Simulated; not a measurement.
# Lattice dynamics of PbO (model cell, started as CsCl type), part 2 of 2

How does PbO (model cell, started as CsCl type) vibrate, and is this structure a minimum?

DFT LDA, scalar-relativistic, plane waves, PAW.

So far. Step 4 (Relaxing to small forces for the phonons): The forces vanish by symmetry and the pressure is 0.001 GPa, within the tolerances set. The cell now holds 15.25 Å³/atom. The relaxed cell has a = 3.124 Å (conventional setting).

The structure was built from a prototype and need not be the compound's stable phase.

## 5. Linear response at the zone centre

The zone centre comes first: it holds the modes that light can see, as far as symmetry allows. No field response is asked.

input.yaml reads:

```yaml
crystal:
  lattice:
    - [3.1241775346, 0.0, 0.0]
    - [0.0, 3.1241775346, 0.0]
    - [0.0, 0.0, 3.1241775346]
  atoms:
    - { symbol: Pb, position: [0.0, 0.0, 0.0] }
    - { symbol: O, position: [0.5, 0.5, 0.5] }
kpoints:
  mp_grid: { grid: [12, 12, 12] }
hamiltonian:
  xc: lda
scf:
  occupations: { method: fixed }
output:
  eigenvalues: true
phonons:
  method: dfpt
```

Launch:

```
dft run input.yaml --threads 4 --pin off --max-ram 7168MiB --backend cpu --events-out ev --progress --plain --runs-dir out
```

Numbers of over 12 decimals in the logs are rounded to 6 here.

Log:

```text
[...]
Crystal: 2 atoms, lattice volume = 30.493 Å³
Basis set: ecut = 420 eV, 619 PW (Γ), exchange–correlation on 48×48×48 points (8 copies of the dense FFT grid, shifted against one another)
Bands: 14, of which v1, the nominal top of the filled ones, is band 10 counted from 1 (9 counted from 0)
Symmetry: 48 space group operations
k-points: 196 of 1728 (irreducible under 8 space group operations, time reversal used)
[...]
SCF iter   1: F=—  HF=-12156.380078 eV  |F-HF|=—  |Δ(HF+E_count)|=         —  Δρ=1.33e-2  dr2=5.05e-2  ethr=1.77e-3  ⟨swp⟩=4.5  Hψ=13032  notcnv=0  defer=338
[...]
SCF iter   7: F=-12156.367764 eV  HF=-12156.367764 eV  |F-HF|=4.73e-11  |Δ(HF+E_count)|=  3.00e-10  Δρ=6.19e-7  dr2=7.45e-11  ethr=1.00e-12  ⟨swp⟩=8.2  Hψ=19561  notcnv=0
SCF 1 converged in 7 iterations: F = -12156.367764 eV  dr2 = 7.45e-11
[...]
DFPT response loops at Γ: preconditioner auto → none (the input reference at scf.mixing.eps_inf says where Resta's filter doesn't serve); β = 0.50; Broyden in place of MSR1
SCF converged after 7 iterations
Free energy (F): -12156.367764 eV
[...]
Internal energy: -12156.367764 eV  (E = F + TS)
E sigma→0 (E₀):  -12156.367764 eV
Fermi energy:    12.221643 eV
[...]
--- Band table (eV; the first three rows and the last of 196) ---
  k-point 0: bands = [... 6 lower, 3.6696, 9.9713, 9.9713, 9.9713, 20.9754, 20.9754, 20.9754, 21.8757]
  k-point 1: bands = [... 6 lower, 3.5951, 9.9922, 10.0277, 10.0277, 19.6352, 20.9326, 20.9326, 21.9164]
  k-point 2: bands = [... 6 lower, 3.3906, 10.0713, 10.1847, 10.1847, 17.8543, 20.8000, 20.8000, 22.0375]
  k-point 195: bands = [... 6 lower, 8.9149, 9.5469, 9.5469, 9.5469, 12.5560, 12.5560, 12.5560, 25.6877]
--- Phonons (Γ-DFPT): 2 representative perturbations + reference, on 196 of 1728 k-points (Σ response iterations 7) ---
  k mesh reduced under 8 symmetry operations, with k and −k counted as one. Each operation leaves every solved perturbation unchanged. A smaller set is not used because it would not reduce the number of displacements times k-points to solve
  ASR residual: 4.007e-4 → 0.000e0 eV/Å²; symmetrization residual: 7.538e-8 eV/Å²
  ASR residual per site (eV/Å²): 4.01e-4 1.96e-4
  Γ frequencies (cm⁻¹): -207.93 -207.93 -207.93 0.00 0.00 0.00
  non-analytic LO–TO correction: not included (Born effective charges unavailable; polar crystals: no LO–TO splitting at Γ)
```

Wall time 5.2 s (4 threads of Arm Neoverse V2, shared host); peak memory 0.54 GiB.

The column dr2 measures how far the density is from self-consistency, as an energy; F and HF (Harris–Foulkes) agree once it is small.

This step gave:

```yaml
sum_rule_residual_before_enforcement: 4.01e-4 eV/Å²
point_group: m-3m
highest_optical_mode_at_the_zone_centre_no_lo_to_term: -207.9 cm⁻¹
lowest_optical_zone_centre_mode: -207.9 cm⁻¹
```

Without the LO-TO term. Patterns of degenerate modes are one choice out of their space. The modes at Γ (shares of kinetic energy by element, %) (negative means imaginary):

```csv
mode,frequency (cm⁻¹),symmetry,Pb %,O %
1,-207.9,T1u,7,93
2,-207.9,T1u,7,93
3,-207.9,T1u,7,93
4,0.0,acoustic,93,7
5,0.0,acoustic,93,7
6,0.0,acoustic,93,7
```

Displacements in mode 2 (-207.9 cm⁻¹), the largest set to 1:
```
Pb1  0.00  0.00 -0.08
O2   0.00  0.00  1.00
```

Before it was imposed, the acoustic sum rule was missed by 4.0e-4 eV/Å². Small misses are needed for a sound result but don't prove that mesh and cutoff are converged. The lowest optical mode is imaginary, 207.9i cm⁻¹, so the energy falls along it.

## 6. Response at finite wavevector

Stability and thermal properties need the whole zone. Linear response on a 4×4×4 q mesh gives force constants as far as a supercell of that size would.

Changes to input.yaml since step 5:

```diff
@@ -18 +18,8 @@
   method: dfpt
+  qmesh: [4, 4, 4]
+  temperatures: { t_max: 1000, t_step: 50 }
+  qpath:
+    path:
+      - [[0.0, 0.0, 0.0], [0.0, 0.5, 0.0], [0.5, 0.5, 0.0], [0.0, 0.0, 0.0], [0.5, 0.5, 0.5], [0.0, 0.5, 0.0]]
+      - [[0.5, 0.5, 0.5], [0.5, 0.5, 0.0]]
+    npoints: 10
```

Log:

```text
[...]
Crystal: 2 atoms, lattice volume = 30.493 Å³
Basis set: ecut = 420 eV, 619 PW (Γ), exchange–correlation on 48×48×48 points (8 copies of the dense FFT grid, shifted against one another)
Bands: 14, of which v1, the nominal top of the filled ones, is band 10 counted from 1 (9 counted from 0)
Symmetry: 48 space group operations
k-points: 84 of 1728
[...]
SCF iter   1: F=—  HF=-12156.380067 eV  |F-HF|=—  |Δ(HF+E_count)|=         —  Δρ=1.32e-2  dr2=4.95e-2  ethr=1.77e-3  ⟨swp⟩=4.5  Hψ=5581  notcnv=0  defer=142
[...]
SCF iter   8: F=-12156.367764 eV  HF=-12156.367764 eV  |F-HF|=1.82e-12  |Δ(HF+E_count)|=  1.82e-11  Δρ=1.99e-8  dr2=9.01e-14  ethr=1.00e-12  ⟨swp⟩=8.0  Hψ=7023  notcnv=0
SCF 1 converged in 8 iterations: F = -12156.367764 eV  dr2 = 9.01e-14
[...]
k-points: 196 of 1728 (irreducible under 8 space group operations, time reversal used)
[...]
SCF iter   3: F=-12156.367764 eV  HF=-12156.367764 eV  |F-HF|=3.64e-12  |Δ(HF+E_count)|=  1.46e-11  Δρ=1.44e-7  dr2=3.53e-12  ethr=1.00e-12  ⟨swp⟩=1.0  Hψ=6272  notcnv=0
SCF 2 converged in 3 iterations: F = -12156.367764 eV  dr2 = 3.53e-12
NSCF: frozen V_eff on 196 k-points
[...]
phonons: the run's symmetry doesn't show that the Born effective charges vanish, and it interpolates frequencies without the dipole-dipole term. In a polar insulator or semiconductor they then lack LO-TO splitting, and the branches near Gamma, sound speeds, density of states, thermodynamics and thermal conductivity can be off. Where the input admits it, phonons.dielectric: true or phonons.non_analytic_term supplies t [...]
[...]
DFPT response loops at q = (0, 0, 0.25) (fractional): preconditioner auto → Resta (q_TF=auto, 2.543 Å⁻¹)  ε∞=28.1 (no band partly filled); β = 1.00, the filter's whole step (`scf.mixing.beta` (0.50) is not read by the response loops at its default; to damp them type it under 1.00, their step now; it binds the ground state too); Broyden in place of MSR1
[...]
SCF converged after 8 iterations
Free energy (F): -12156.367764 eV
[...]
Internal energy: -12156.367764 eV  (E = F + TS)
E sigma→0 (E₀):  -12156.367764 eV
Fermi energy:    12.221645 eV
[...]
--- Band table (eV; the first three rows and the last of 84) ---
  k-point 0: bands = [... 6 lower, 3.6696, 9.9713, 9.9713, 9.9713, 20.9754, 20.9754, 20.9754, 21.8757]
  k-point 1: bands = [... 6 lower, 3.5951, 9.9923, 10.0277, 10.0277, 19.6352, 20.9326, 20.9326, 21.9164]
  k-point 2: bands = [... 6 lower, 3.3906, 10.0713, 10.1847, 10.1847, 17.8543, 20.8000, 20.8000, 22.0375]
  k-point 83: bands = [... 6 lower, 8.9149, 9.5469, 9.5469, 9.5469, 12.5560, 12.5560, 12.5560, 25.6877]
--- Phonons (Γ-DFPT): 2 representative perturbations + reference (Σ response iterations 7) ---
  ASR residual: 2.664e-5 → 0.000e0 eV/Å²; symmetrization residual: 1.087e-6 eV/Å²
  ASR residual per site (eV/Å²): 2.66e-5 1.03e-5
  Γ frequencies (cm⁻¹): -207.93 -207.93 -207.93 0.00 0.00 0.00
--- Phonons (arbitrary-q DFPT): 10 irreducible q on the 4×4×4 mesh ---
  q = [0.0000, 0.0000, 0.0000] (star 1, of the zone-centre solve; hermiticity 9.20e-7, symmetrization 4.73e-12): -207.93 -207.93 -207.93 -0.00 0.00 0.00
  q = [0.0000, 0.0000, 0.2500] (star 6, 4 solved perturbations in 1848 linear systems a pass and spin channel, the states on 588 of 1728 k-point pairs; hermiticity 6.88e-7, symmetrization 3.69e-14): -111.16 -111.16 44.51 44.51 107.67 344.61
[...]
q = [0.0000, 0.2500, -0.5000] (star 12, 6 solved perturbations on 588 of 1728 k-point pairs; hermiticity 4.11e-7, symmetrization 2.32e-14): -71.15 50.55 58.77 62.97 138.01 263.04
[...]
sum rule: each row above includes the acoustic sum rule's correction from the zone centre's row sums; it moved no ω² by more than (0.42 cm⁻¹)²
  mesh force constants: q→R imaginary residual 2.16e-18; ASR residual 2.664e-5 → 0.000e0 eV/Å²; symmetrization residual 4.441e-15 eV/Å²
  interpolated dispersion: 62 rows × 6 modes
  density of states and harmonic sums: on the 20×20×20 q-mesh, interpolated from the force constants of a 4×4×4 supercell (no non-analytic term)
  largest difference from the sums on the solved wave vectors: F 9.14e-2 eV, S 1.26e-4 and C_V 3.43e-5 eV/K
  zero-point energy: 0.036268 eV/cell   skipped modes (ω ≤ 0): 541, of them read as no rigid motion or as one in doubt: 538 (1.898e0 modes/cell left out, lowest -207.93 cm⁻¹)   left out of the sums: 3.16e-1 of the cell's modes: C_V's classical limit lies that fraction below 3 k_B per atom; for a crystal, a wire or a layer, F and S can be off by more, and a phonons.interpolated_qmesh denser along its periods is the remedy for the sampling
```

Elapsed: 2.4 min, on 4 threads; peak memory 1.3 GiB; 9.1 min of CPU time.

Numbers from this step:

| Property | Result |
| --- | --- |
| sum-rule residual before enforcement | 2.66e-5 eV/Å² |
| lowest frequency on the path | -207.9 cm⁻¹ |
| highest frequency on the path or at a solved wavevector | 383.9 cm⁻¹ |
| lowest mode on the q mesh (acoustic modes at Γ apart) | -207.9 cm⁻¹ |

Frequencies (cm⁻¹) solved at each irreducible wavevector; negative means imaginary. Frequencies by wavevector, by row:

```csv
q in reciprocal lattice units,star,mode 1,mode 2,mode 3,mode 4,mode 5,mode 6
0 0 0,1,-207.9,-207.9,-207.9,0,0,0
0 0 0.25,6,-111.2,-111.2,44.5,44.5,107.7,344.6
0 0 -0.5,3,-62.3,-62.3,137.5,137.5,150.9,367.7
0 0.25 0.25,12,-177.3,-94.7,47.6,93.4,101.7,307.2
0 0.25 -0.5,12,-71.2,50.5,58.8,63,138,263
0 -0.5 -0.5,3,-205.8,-205.8,-129,-79.6,120.7,120.7
0.25 0.25 0.25,8,31.4,31.4,65,146.7,146.7,218.6
0.25 0.25 -0.5,12,-158.3,-31.2,54.6,130,202,236.4
0.25 -0.5 -0.5,6,48.7,97,97,192.5,192.5,208.9
-0.5 -0.5 -0.5,1,101.3,101.3,101.3,281.1,281.1,281.1
```

Interpolated from a 4×4×4 q mesh, without the LO-TO term. Phonon branches along the path, in cm⁻¹:

```csv
point,branch 1,branch 2,branch 3,branch 4,branch 5,branch 6
Γ,-208,-208,-208,0,0,0
halfway,-111,-111,44,44,108,345
X,-62,-62,138,138,151,368
halfway,-71,51,59,63,138,263
M,-206,-206,-129,-80,121,121
halfway,-177,-95,48,93,102,307
Γ,-208,-208,-208,0,0,0
halfway,31,31,65,147,147,218
R,101,101,101,281,281,281
halfway,-158,-31,55,130,202,236
X,-62,-62,138,138,151,368
jump to R,101,101,101,281,281,281
halfway,49,97,97,192,192,209
M,-206,-206,-129,-80,121,121
```

The phonon branches as a text plot (rows in cm⁻¹):

```
    372 |    *****                                      **
    347 |   *     *                                    *
    322 |
    298 |          *         **                       *
    273 |                  **        ***    *******       *
    248 |                      *             *   * ***     **
    224 |                 *             *  *     **  *      *
    199 |  *        *                    ** *      ** *      *
    174 |                           *    **       *    *
    150 |      ***** *   *      *       *  *          ****
    125 |    *** ** *******                        ***  *     ***
    100 |   * *    *      ****         *    *******       *****
     76 | ** *                **     ********     **       **
     51 |   *       *    * ***  *   ***            **  *     *
     26 |* *       *          ** * *    *            *
      2 |**                     ***
    -23 |         *                                 * *
    -48 | *      *  **    *              ***         ****     **
    -72 |    *************             *                **     **
    -97 |           **   *****                     *          *
   -122 |   *         ***     *      **               *         *
   -146 |            **       ** * **               *
   -171 |* *          * *    *  *                    *         *
   -196 |**            ******    ***                            *
         Γ      X      M          Γ            R        X|R     M
```

The phonon density of states has structure finer than the step of the table below, so its rows give means over 20 cm⁻¹, whole bins alone (the curve runs from -208 to 388 cm⁻¹). Peaks (cm⁻¹: height): -137.5: 0.0160, -62.5: 0.0220, 52.5: 0.0269, 97.5: 0.0228, 127.5: 0.0433.

Tetrahedra on a 20×20×20 mesh, mean over bins of 5 cm-1. Interpolated from a 4×4×4 q mesh. Phonon density of states against wavenumber; means over each step:

```csv
wavenumber (cm⁻¹),phonon density of states (1/cm⁻¹/cell)
-180,0.00348
-160,0.00966
-140,0.0146
-120,0.00942
-100,0.00881
-80,0.0151
-60,0.0185
-40,0.00880
-20,0.00428
0,0.00422
20,0.00646
40,0.0152
60,0.0223
80,0.0162
100,0.0197
120,0.0298
140,0.0231
160,0.00894
180,0.00749
200,0.00727
220,0.00749
240,0.00884
260,0.00737
280,0.00674
300,0.00522
320,0.00399
340,0.00315
360,0.00259
```

The partial phonon density of states has structure finer than the step of the table below, so its rows give means over 20 cm⁻¹, whole bins alone (the curve runs from -218 to 405 cm⁻¹). Peaks (cm⁻¹: height): O -155.2: 0.0141, 52.5: 0.00747, 123.0: 0.00899, 193.5: 0.00834, 228.8: 0.0105, 295.4: 0.00731; Pb -65.1: 0.0198, 52.5: 0.0211, 95.6: 0.0167, 126.9: 0.0314.

Phonopy on the run's constants, 19x19x19 mesh, Gaussian sigma 4.5 cm-1. Interpolated from a 4×4×4 q mesh. Partial phonon density of states against wavenumber; means over each step; values in 1/cm⁻¹/cell:

```csv
wavenumber (cm⁻¹),O,Pb
-200,8.3e-4,5.7e-5
-180,0.00348,3.4e-4
-160,0.00975,0.00102
-140,0.0115,0.00181
-120,0.00739,0.00169
-100,0.00603,0.00274
-80,0.00481,0.0109
-60,0.00238,0.0166
-40,0.00180,0.00831
-20,0.00122,0.00296
0,1.8e-4,8.2e-4
20,0.00119,0.00462
40,0.00356,0.0116
60,0.00565,0.0165
80,0.00444,0.0131
100,0.00498,0.0148
120,0.00758,0.0230
140,0.00756,0.0153
160,0.00670,0.00190
180,0.00656,5.7e-4
200,0.00723,4.6e-4
220,0.00736,2.1e-4
240,0.00860,2.2e-4
260,0.00714,1.4e-4
280,0.00601,1.3e-4
300,0.00565,1.5e-4
320,0.00356,8.4e-5
340,0.00329,7.3e-5
360,0.00258,5.1e-5
380,9.1e-4,2.3e-5
```

Second derivatives of the energy by pair, one row for each kind of neighbour of each atom listed. Each entry sums the pair over the periodic images of the supercell that the q mesh stands for, and in a polar crystal it holds the long-range dipole part too. Force constants by pair, by row:

```csv
atom,neighbour,distance (Å),third of the trace (eV/Å²),along the pair's line (eV/Å²)
Pb1,itself,0,4.256,–
Pb1,O,2.706,0.0417,0.8174
Pb1,Pb,3.124,-0.565,-3.6
Pb1,Pb,4.418,-0.055,-0.6115
Pb1,O,5.181,0.0188,0.2601
Pb1,Pb,5.411,-0.1228,-0.4761
Pb1,Pb,6.248,-0.0715,-0.3053
Pb1,O,6.809,0.0349,0.1396
Pb1,Pb,6.986,-0.043,-0.1353
O2,itself,0,1.461,–
O2,Pb,2.706,0.0417,0.8174
O2,O,3.124,-0.0512,-0.6729
O2,O,4.418,0.0512,-0.2866
O2,Pb,5.181,0.0188,0.2601
O2,O,5.411,-0.3575,-1.087
O2,O,6.248,-0.0262,-0.265
O2,Pb,6.809,0.0349,0.1396
O2,O,6.986,-0.0181,-0.0956
```

Symmetry leaves 10 wavevectors to solve. The lowest mode among them, the acoustic zeros apart, lies at Γ and is imaginary, 207.9i cm⁻¹, so the energy falls along it.

## 7. Another isotope, element O, natural mass 15.999 amu

An isotope changes the mass and not the force constants, so no new electronic calculation is needed; the shifts show which modes move this element.

The same force constants with the mass of O changed from 15.999 to 17.999 u (phonopy, no LO-TO term). Both lists are sorted by frequency; levels can cross, so a row need not hold one and the same mode. Modes under 3 cm⁻¹ are left out. Isotope shifts, by row:

```csv
q,rank,natural mass (cm⁻¹),changed mass (cm⁻¹)
0 0 0,1,-207.9,-196.9
0 0 0,2,-207.9,-196.9
0 0 0,3,-207.9,-196.9
0 0 0.25,1,-111.2,-107.2
0 0 0.25,2,-111.2,-107.2
0 0 0.25,3,44.51,43.51
0 0 0.25,4,44.51,43.51
0 0 0.25,5,107.7,107.4
0 0 0.25,6,344.6,325.6
0 0 -0.5,1,-62.28,-62.28
0 0 -0.5,2,-62.28,-62.28
0 0 -0.5,3,137.5,129.6
0 0 -0.5,4,137.5,129.6
0 0 -0.5,5,150.9,150.9
0 0 -0.5,6,367.7,346.7
0 0.25 0.25,1,-177.3,-168.2
0 0.25 0.25,2,-94.71,-92.45
0 0.25 0.25,3,47.63,46
0 0.25 0.25,4,93.38,92.81
0 0.25 0.25,5,101.7,101.5
0 0.25 0.25,6,307.2,290.1
```

A mode of this element alone would shift by -5.72 %.

## 8. Another isotope, element Pb, natural mass 207.2 amu

The same for Pb, from 207.20 to 203.97 u.

A mode of this element alone would shift by +0.79 %.

## 9. Summary of results

* space group after relaxation (within 0.01 Å): Pm-3m
* volume per atom: 15.2 Å³
* gap on the k-mesh: 0.0758 eV
* highest optical mode at the zone centre (no LO-TO term): -208 cm⁻¹
* lowest optical zone-centre mode: -208 cm⁻¹
* lowest mode on the q mesh (acoustic modes at Γ apart): -208 cm⁻¹
* highest frequency on the path or at a solved wavevector: 384 cm⁻¹
* imaginary modes on the 4×4×4 q mesh: yes

Modes are clearly imaginary (beyond 10i cm⁻¹) at 7 of the 10 irreducible wavevectors, most at Γ (207.9i cm⁻¹), so this structure is not a minimum of the energy. Without the field, the optical modes at Γ form one degenerate level at -208 cm⁻¹ (negative means imaginary). Where the field response was not run the interpolation lacks the dipole term, so the LO-TO splitting is missing from branches, density of states and sums. Spin-orbit coupling is left out, which can matter for the heavy elements here. The starting cell was built on a prototype and not taken from a measurement, so the phase need not exist. These are harmonic frequencies at zero temperature: anharmonic shifts, linewidths and thermal expansion are left out.

[Logs are printed without paths, hosts, clocks, repeated set-up lines and the standing remarks that a program may print on its own settings, such as how far it seeks lower states.]

[Hosts, paths, dates, database ids (printed as entryN), source tags and the programs' standing remarks are cut or masked in the printed files.]
